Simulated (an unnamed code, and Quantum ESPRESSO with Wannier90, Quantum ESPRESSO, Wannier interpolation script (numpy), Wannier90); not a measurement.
# Do two codes agree on the Hall response of free-standing triangular Pt monolayer, spacing 2.74 A?

The same cell of free-standing triangular Pt monolayer, spacing 2.74 A goes through two programs. Which numbers are robust?

Method: PBE, plane waves, spinors with spin–orbit coupling; Wannier interpolation, in the unnamed code, and Quantum ESPRESSO with Wannier90.

**1. Starting point**

The cell holds 1 atom: 1 Pt. Cell: a = 2.740 Å, b = 2.740 Å, c = 14.000 Å, α = 90.0°, β = 90.0°, γ = 120.0°. model lattice. Vacuum lies along c.

 

**2. The state with spin–orbit coupling, the unnamed code**

Anomalous and spin Hall currents need spin–orbit coupling here, so the states are spinors from the start. The run fixes the density and the energy scale for the windows of the Wannier step. With the coupling on, the direction of the moments lowers the symmetry and decides which components may be finite. A path through the zone is solved too, as a test for the model.

Starting order: parallel moments, majority spin along (0.00, 0.00, 1.00).

Input file input.yaml:

```yaml
crystal:
  lattice:
    - [2.74, 0.0, 0.0]
    - [-1.37, 2.37291, 0.0]
    - [0.0, 0.0, 14.0]
  atoms:
    - { symbol: Pt, position: [0.0, 0.0, 0.5], spin: 0.6, spin_axis: [0.0, 0.0, 1.0] }
kpoints:
  mp_grid: { grid: [9, 9, 1] }
  band_path:
    path:
      - [0.0, 0.0, 0.0]
      - [0.4999999689, 4.15e-08, 0.0]
      - [0.3333333126, 0.3333333955, 0.0]
      - [0.0, 0.0, 0.0]
    npoints: 15
scf:
  occupations: { method: fermi_dirac, width: 0.05 }
  n_extra_bands: 10
  max_iter: 120
hamiltonian:
  xc: pbe
  pseudopotentials: { kind: nc_fr }
magnetization:
  noncollinear: true
  spin_orbit: true
basis:
  ecutwfc: 910.0
output:
  write_bands: true
  eigenvalues: true
checkpoint:
  write: ck
```

The run is started by

```bash
dft run input.yaml --threads 2 --pin off --max-ram 6144MiB --backend cpu --events-out ev --progress --plain --runs-dir out
```

Numbers of over 12 decimals in the logs are rounded to 6 here.

What it wrote:

```text
Warning: basis.ecutwfc = 910 eV is below the records' recommended 1142.878222 eV, and the density's cutoff is lower with it unless basis.ecutrho_ratio is high enough to keep the records' density cutoff: compare with a run at a higher cutoff
scf.n_extra_bands = 10 over 18 filled bands (N_el = 18.0): the run solves 28 bands
Engine: dft, x86_64-unknown-linux-gnu
Pseudopotentials: kind: nc_fr
[...]
k-point 0: bands = [... 14 lower, -3.5940, -3.5803, -1.6995, -1.4885, -1.1464, -0.9320, 0.4130, 0.4247, ... 6 higher]
  k-point 1: bands = [... 14 lower, -3.5239, -3.4638, -2.2105, -2.0434, -1.4312, -1.2239, 1.3304, 1.3723, ... 6 higher]
  k-point 2: bands = [... 14 lower, -2.9380, -2.8663, -2.6142, -2.6035, -1.6085, -1.4131, 2.9006, 2.9378, ... 6 higher]
  k-point 11: bands = [... 14 lower, -3.4534, -3.2927, -1.9015, -1.8796, 4.7352, 4.8134, 6.6477, 6.7074, ... 6 higher]
[key lines of the parts left out:]
SCF converged after 16 iterations
Magnetization: |M| = 0.2151 μB,  M = (-0.0000, -0.0000, +0.2151) μB
Free energy (F): -3558.629460 eV
Fermi energy:    -1.504159 eV
```

It took 45 s on 2 threads of Intel Xeon at 2.70GHz, shared host; peak memory 0.71 GiB.

This step gave:

| Property | Result |
| --- | --- |
| Fermi energy | -1.504 eV |
| magnetization | 0.2151 μB |

The largest moment ends at 0.18 μB, far under the largest typed one.

The cutoff lies under the one recommended for these potentials, to save time; total energies need not be converged at it.

**3. Wannier functions**

The dense sums are done on a tight-binding model made from this coarse mesh. The frozen window covers the Fermi energy, where the model has to be best; the outer window reaches high to give the trial orbitals states to project on.

Trial orbitals: Pt 6s, Pt 6p and Pt 5d (18 spinor functions). The windows are counted from the Fermi energy of the run before: outer to 38.0 eV above it, frozen to 3.0 eV.

input.yaml, the sections that differ from step 2:

```yaml
kpoints:
  mp_grid: { grid: [9, 9, 1] }
checkpoint:
  read: ck
  post_process_only: true
output:
  wannier:
    kmesh: [6, 6, 1]
    projections:
      - { species: Pt, l: s, shell: 6 }
      - { species: Pt, l: p, shell: 6 }
      - { species: Pt, l: d, shell: 5 }
    seedname: w
    disentanglement: { window: [-8.53, 36.5], frozen_window: [-8.53, 1.5] }
# crystal, scf, hamiltonian, magnetization, basis: as in step 2
```

What it wrote:

```text
[...]
Pt: the file doesn't list 6p, so it is added from the neutral free atom
[...]
Crystal: 1 atoms, lattice volume = 91.025 Å³
Basis set: ecut = 910 eV, 5685 PW (Γ)
Bands: 28, of which v1, the nominal top of the filled ones, is band 18 counted from 1 (17 counted from 0)
Symmetry: 12 space group operations + 12 with time reversal
[...]
k-points: 12 of 81 (time reversal used)
[...]
--- Band table (eV; the first three rows and the last of 12) ---
  k-point 0: bands = [... 14 lower, -3.5940, -3.5803, -1.6995, -1.4885, -1.1464, -0.9320, 0.4130, 0.4247, ... 6 higher]
  k-point 1: bands = [... 14 lower, -3.5239, -3.4638, -2.2105, -2.0434, -1.4312, -1.2239, 1.3304, 1.3723, ... 6 higher]
  k-point 2: bands = [... 14 lower, -2.9380, -2.8663, -2.6142, -2.6035, -1.6085, -1.4131, 2.9006, 2.9378, ... 6 higher]
  k-point 11: bands = [... 14 lower, -3.4534, -3.2927, -1.9015, -1.8796, 4.7352, 4.8134, 6.6477, 6.7074, ... 6 higher]
[key lines of the parts left out:]
Magnetization: |M| = 0.2151 μB,  M = (-0.0000, -0.0000, +0.2151) μB
Free energy (F): -3558.629460 eV
Fermi energy:    -1.504159 eV
```

The job ended after 3.8 min (2 threads; peak memory 1.9 GiB).

The run warns that some states missed the solver's threshold; the test on the path below shows whether that reached the model.

The run wrote the overlaps, projections and energies for the next step.

**4. Sums over the zone**

Now the model is summed over the zone. Several meshes show the convergence; the finer ones use the symmetry of the state to skip equivalent points.

A script picks the subspace from the projections, lowers the spread by a short descent, and takes spin and orbital operators from the orthonormalised projections. Pairs of states closer than 0.02 eV are damped in the spin and orbital sums (the key broadening serves the optics alone). Meshes are rounded to multiples of the Wannier mesh, and the results are averaged over the point group, which imposes its zeros and equalities. The tops of the windows are set anew from the energies on the Wannier mesh. The cell holds 14.0 Å along the normal, vacuum included. Logs give S/cm of that cell; tables and results give the sheet's conductance, and components with a current or field along the normal have no meaning. The axis is that of the majority spin, which the programs print as a positive magnetization.

Input file berry.in:

```
seed = w
model = projections
fermi_energy = -1.50416
temperature = 300
threads = 2
electrons = 10
moments = 0.000 -0.000 0.185
meshes = 66 66 1  150 150 1  222 222 1
reduce_mesh = true
outer_window = -8.53 36.05
frozen_window = -8.53 1.50
subspace_iterations = 15
spread_steps = 150
start = atomic
broadening = 0.1
plane = -0.5 -0.5 -0.0  1 0 0  0 1 0
plane_points = 61
node_window = 0.2
node_mesh = 14
tight_binding_limit = true
bands_file = bands.tsv
path = 0 0 0  0.49999997 4.15e-08 0  0.33333331 0.3333334 0  0 0 0
check_window = 1.5
```

The run is started by

```bash
python berry.py berry.in
```

What it wrote:

```text
Wannier interpolation of Berry-phase quantities

 bands 116, functions 18, k-points 36 (6 6 1), neighbours 8
 states in the outer window: 88 to 107; frozen: 10 to 14
 subspace: Omega_I = 15.2469 A^2 after 15 iterations; least singular value of the projections 6.49e-02; spread descent 14 steps; share on the trial orbitals 0.9310
 total spread 25.0446 A^2
   n      centre (A)                     spread (A^2)
   1    0.0000    0.0000    7.0000     1.7585
   2    0.0000    0.0000    7.0000     1.7640
   3    0.0000    0.0000    7.0000     2.1509
   4    0.0000    0.0000    7.0000     2.1570
   5    0.0000    0.0000    7.0000     2.1608
   6    0.0000    0.0000    7.0000     2.1742
[...]
sums are averaged over 24 operations of the point group (12 with time reversal)
 Fermi level of the model for 10 electrons at 300 K: -1.5235 eV (-19 meV from the typed one)

 bands on the path within 1.5 eV of the Fermi level: miss against the run's own, r.m.s. 9.4 meV, largest 46 meV (436 levels)
 model ready after 5 s

 anomalous Hall conductivity at the Fermi level (S/cm)
   mesh            T = 0: yz          zx          xy    |  T: yz          zx          xy       seconds   points summed
   66   66    1          0.0         0.0      -358.3  |         0.0         0.0      -339.8       2.3      4356
  150  150    1          0.0         0.0      -360.7  |         0.0         0.0      -340.9       1.6      2340
  222  222    1          0.0         0.0      -356.4  |         0.0         0.0      -340.7       3.1      4788
 mesh 66 66 1: spin Hall z:xy x:yz y:zx     696.1      -0.2       4.9; orbital    1124.4    -172.8    -273.5; Nernst   0.000   0.000  -0.865
 mesh 150 150 1: spin Hall z:xy x:yz y:zx     696.4      -0.1       4.8; orbital    1125.0    -172.8    -271.3; Nernst   0.000   0.000  -0.808
 mesh 222 222 1: spin Hall z:xy x:yz y:zx     696.2       0.0       4.9; orbital    1125.0    -172.7    -271.1; Nernst   0.000   0.000  -0.814
 without the off-diagonal position elements, mesh 150 150 1, at T:         0.0         0.0      -338.8
 largest part removed by the averaging on the shifted mesh 66 66 1 (noise of model and mesh): ahc 0, shc 1, ohc 4

 at the Fermi level, T = 300 K: states below 10.000, density of states 2.155 /eV a cell
 anomalous Nernst conductivity yz zx xy (A/(m K)):     0.000     0.000    -0.814
 plasma energies xx yy zz (eV):    3.417    3.417    0.000
 spin moment of the model (muB):    0.000    0.000    0.186
 orbital moment about the atoms (muB):   0.0000   0.0000   0.0613
 spin Hall conductivity ((hbar/e) S/cm); rows current, columns field
   x         0.0        0.0        0.0
             0.0        0.0        0.0
             0.0       -4.9        0.0
   y         0.0        0.0        0.0
             0.0        0.0        0.0
             4.9        0.0        0.0
   z         0.0      696.2        0.0
          -696.2        0.0        0.0
             0.0        0.0        0.0
 orbital (atom-centred) Hall conductivity ((hbar/e) S/cm); rows current, columns field
   x         0.0        0.0        0.0
             0.0        0.0     -172.7
             0.0      271.1        0.0
   y         0.0        0.0      172.7
             0.0        0.0        0.0
          -271.1        0.0        0.0
   z         0.0     1125.0        0.0
         -1125.0        0.0        0.0
             0.0        0.0        0.0
[...]
curvature map on 61 x 61 points: largest |Omega| x y z (A^2)        0.0        0.0       26.5

 touching points of neighbouring bands within 0.2 eV: 9 found (0 s; the search isn't exhaustive)
    k (fractional)              lower band  E-EF (eV)  Chern number
   0.4559  -0.0695   0.0000        9       0.070 line or unresolved
  -0.0697   0.4564   0.0000        9       0.069 line or unresolved
  -0.0525  -0.2810   0.0000       11       0.137 line or unresolved
  -0.2812  -0.0523   0.0000       11       0.137 line or unresolved
   0.3823   0.0079   0.0000        9       0.181 line or unresolved
   0.0152   0.3805   0.0000        9       0.171 line or unresolved
  -0.1360  -0.1859   0.0000       11       0.008 line or unresolved
  -0.1877  -0.1344   0.0000       11       0.009 line or unresolved
   0.1699   0.1513   0.0000       11      -0.001 line or unresolved

 done after 15 s
```

The job ended after 16 s (2 threads; peak memory 0.33 GiB).

The model follows the run's bands within 1.5 eV of the Fermi energy to 9.4 meV r.m.s. and 46 meV at worst, inside the 50 and 400 meV that were set as limits.

On the meshes from coarse to fine the Hall conductance at 300 K reads -1.228, -1.232 and -1.231 e²/h. The last step changes it by under 1 %, so at the Fermi energy the sum has settled for this model.

On the meshes from coarse to fine the spin Hall component z:xy at 300 K reads 2.516, 2.517 and 2.516 (hbar/e) e²/h. The last step changes it by under 1 %, so at the Fermi energy the sum has settled for this model.

T = 300 K, mesh [222, 222, 1]. Anomalous Hall conductivity, xy against shift of the Fermi energy, zero at the neutral filling:

shift of the Fermi energy (eV), anomalous Hall conductivity, xy (e²/h) and a bar from the least value:
```
    -1.50      -0.10 ##############
    -1.40       0.05 ################
    -1.30       0.29 ###################
    -1.20       0.13 #################
    -1.10      -0.62 ########
    -1.00      -0.38 ###########
    -0.90       0.20 ##################
    -0.80       0.27 ###################
    -0.65       0.27 ###################
    -0.55       0.46 #####################
    -0.45       1.10 ############################
    -0.35       1.26 ##############################
    -0.25       0.24 ##################
    -0.15      -0.76 #######
    -0.05      -1.34 
     0.00      -1.23 #
     0.05      -0.95 #####
     0.15      -0.36 ###########
     0.25      -0.01 ###############
     0.35       0.02 ################
     0.45      -0.14 ##############
     0.55      -0.25 #############
     0.65      -0.24 #############
     0.80      -0.08 ###############
     0.90       0.04 ################
     1.00       0.13 #################
     1.10       0.20 ##################
     1.20       0.25 ##################
     1.30       0.23 ##################
     1.40       0.19 ##################
     1.50       0.16 #################
```

T = 300 K, mesh [222, 222, 1]. Spin Hall conductivity, z:xy against shift of the Fermi energy, zero at the neutral filling:

shift of the Fermi energy (eV), spin Hall conductivity, z:xy ((hbar/e) e²/h) and a bar from the least value:
```
    -1.50      -0.08 #
    -1.40      -0.02 ##
    -1.30       0.05 ##
    -1.20       0.01 ##
    -1.10      -0.21 
    -1.00      -0.10 #
    -0.90       0.49 ######
    -0.80       1.09 ##########
    -0.65       1.89 ################
    -0.55       2.47 #####################
    -0.45       3.14 ##########################
    -0.35       3.62 ##############################
    -0.25       3.63 ##############################
    -0.15       3.26 ###########################
    -0.05       2.75 #######################
     0.00       2.52 #####################
     0.05       2.29 ####################
     0.15       1.90 ################
     0.25       1.63 ##############
     0.35       1.47 #############
     0.45       1.40 #############
     0.55       1.43 #############
     0.65       1.51 #############
     0.80       1.59 ##############
     0.90       1.58 ##############
     1.00       1.51 #############
     1.10       1.40 #############
     1.20       1.25 ###########
     1.30       1.09 ##########
     1.40       0.95 #########
     1.50       0.83 ########
```

**5. Self-consistent run, Quantum ESPRESSO**

The second program starts from the same cell and the same pattern of moments (typed as fractions of the valence charge, somewhat larger).

Starting order: parallel moments, majority spin along (0.00, 0.00, 1.00).

Input file scf.in:

```
&control
  calculation = 'scf', prefix = 'w', outdir = './tmp', pseudo_dir = './pseudo'
/
&system
  ibrav = 0, nat = 1, ntyp = 1
  ecutwfc = 71
  occupations = 'smearing', smearing = 'fd', degauss = 0.003675
  nbnd = 29
  noncolin = .true., lspinorb = .true.
  starting_magnetization(1) = 0.050, angle1(1) = 0.0000, angle2(1) = 0.0000
/
&electrons
  conv_thr = 1e-09, mixing_beta = 0.4, mixing_mode = 'plain', electron_maxstep = 100
/
CELL_PARAMETERS angstrom
 2.74000000 0.00000000 0.00000000
 -1.37000000 2.37291000 0.00000000
 0.00000000 0.00000000 14.00000000
ATOMIC_SPECIES
 Pt 1.0 Pt.upf
ATOMIC_POSITIONS crystal
 Pt 0.00000000 0.00000000 0.50000000
K_POINTS automatic
 9 9 1 0 0 0
```

The run is started by

```bash
OMP_NUM_THREADS=1 mpirun -n 2 pw.x -nk 2 -in scf.in > scf.out
```

What it wrote:

```text
[excerpt: banner, timings and solver notes left out]
Program PWSCF v.7.5 starts
     bravais-lattice index     =            0
     lattice parameter (alat)  =       5.1778  a.u.
     unit-cell volume          =     614.2660 (a.u.)^3
     number of atoms/cell      =            1
     number of atomic types    =            1
     number of electrons       =        18.00
     number of Kohn-Sham states=           29
[...]
Called by *egterg:
     Called by h_psi:
     General routines
     Parallel routines
=------------------------------------------------------------------------------=
   JOB DONE.
=------------------------------------------------------------------------------=
=------------------------------------------------------------------------------=
   JOB DONE.
=------------------------------------------------------------------------------=
[key lines of the parts left out:]
total magnetization       =     0.00     0.00     0.20 Bohr mag/cell
!    total energy              =    -261.55658400 Ry
the Fermi energy is    -1.5049 ev
convergence has been achieved in  15 iterations
```

This step gave:

```yaml
fermi_energy: -1.505 eV
magnetization: 0, 0, 0.2 μB
absolute_magnetization: 0.23 μB
```

The largest moment ends at 0.20 μB, far under the largest typed one.

**6. Non-self-consistent run**

This interface needs every point of a uniform mesh, without symmetry, and many empty states for the outer window.

Input file nscf.in:

```
&control
  calculation = 'nscf', prefix = 'w', outdir = './tmp', pseudo_dir = './pseudo', verbosity = 'low'
/
&system
  ibrav = 0, nat = 1, ntyp = 1
  ecutwfc = 71
  occupations = 'smearing', smearing = 'fd', degauss = 0.003675
  nbnd = 89
  noncolin = .true., lspinorb = .true.
  starting_magnetization(1) = 0.050, angle1(1) = 0.0000, angle2(1) = 0.0000
  nosym = .true., noinv = .true.
/
&electrons
  conv_thr = 1e-09, mixing_beta = 0.4, mixing_mode = 'plain', electron_maxstep = 100, diago_full_acc = .true.
/
CELL_PARAMETERS angstrom
 2.74000000 0.00000000 0.00000000
 -1.37000000 2.37291000 0.00000000
 0.00000000 0.00000000 14.00000000
ATOMIC_SPECIES
 Pt 1.0 Pt.upf
ATOMIC_POSITIONS crystal
 Pt 0.00000000 0.00000000 0.50000000
K_POINTS crystal
36
 0.0000000000 0.0000000000 0.0000000000 0.02777778
 0.0000000000 0.1666666667 0.0000000000 0.02777778
 0.0000000000 0.3333333333 0.0000000000 0.02777778
 ... (the rest of the uniform mesh)
```

The run is started by

```bash
OMP_NUM_THREADS=1 mpirun -n 2 pw.x -nk 2 -in nscf.in > nscf.out
```

What it wrote:

```text
[excerpt: banner, timings and solver notes left out]
[banner, memory and clock lines left out]
     bravais-lattice index     =            0
     lattice parameter (alat)  =       5.1778  a.u.
     unit-cell volume          =     614.2660 (a.u.)^3
     number of atoms/cell      =            1
     number of atomic types    =            1
     number of electrons       =        18.00
     number of Kohn-Sham states=           89
     kinetic-energy cutoff     =      71.0000  Ry
     charge density cutoff     =     284.0000  Ry
[...]
22.5902  22.5938  23.0653  23.0877  23.2222  23.2261  24.0001  24.0042
    25.0145  25.0180  25.2431  25.2445  25.3862  25.3951  26.9235  26.9591
    28.4114  28.4135  28.4938  28.5042  29.4886  29.4908  29.7583  29.7790
    30.3182  30.3257  31.4579  31.4639  31.6119  31.6121  31.6773  31.6780
    32.2576
     the Fermi energy is    -1.4860 ev
     (compare with:    -1.5049 eV, computed in scf)
     XML data file, pseudopotentials, collected wavefunctions
```

**7. Overlaps, projections and spin matrices**

Overlaps between neighbouring points give spreads and the position operator; the spin matrices serve the spin current.

Input file pw2wan.in:

```
&inputpp
  outdir = './tmp', prefix = 'w', seedname = 'w'
  write_mmn = .true., write_amn = .true., write_spn = .true., spn_formatted = .true.
/
```

The run is started by

```bash
OMP_NUM_THREADS=1 mpirun -n 2 pw2wannier90.x -in pw2wan.in > pw2wannier90.out
```

What it wrote:

```text
[excerpt: banner, timings and solver notes left out]
[banner, memory and clock lines left out]
     Reading nscf_save data
     ./tmp/w.save/
     IMPORTANT: XC functional enforced from input :
     Exchange-correlation= PBE
                           (   1   4   3   4   0   0   0)
     Any further DFT definition will be discarded
     Please, verify this is what you really want
     Reading collected, re-writing distributed wavefunctions
      Spin CASE ( non-collinear )
  Wannier mode is: standalone
  -----------------
  *** Reading nnkp
  -----------------
[...]
0.000000    0.000000    2.554745  1  1  1    1.000000
[... cut ...]
  *** Compute  A projections
  Number of local k points =       36
  AMN calculated
  ---------------
  *** Compute  M
  ---------------
  Number of local k points =       36
  MMN calculated
  ------------------
  *** Compute  Spin
  ------------------
  Number of local k points =       36
  SPIN calculated
  *** Orbital terms are not computed
  *** SHC terms are not computed
  ----------------
  *** Write bands
  ----------------
  *** Plot info is not printed
  *** Parity info is not printed
  ------------
  *** Stop pp
  ------------
     Internal routines:
     Internal routines:
```

[end of part 1 of 2]

[Logs and program files are shortened in this print: banners, set-up blocks, solver, clock and traceback lines can be left out without a mark of their own.]

[Logs are printed without paths, hosts, clocks, repeated set-up lines and the standing remarks that a program may print on its own settings, such as how far it seeks lower states.]

[Hosts, paths, dates, database ids (printed as entryN), source tags and the programs' standing remarks are cut or masked in the printed files.]

[Where a cell is said to come from a database of computed structures, the database is the Materials Project.]

[Lattice constants of own cells that a recipe calls measured were typed without a cited source.]
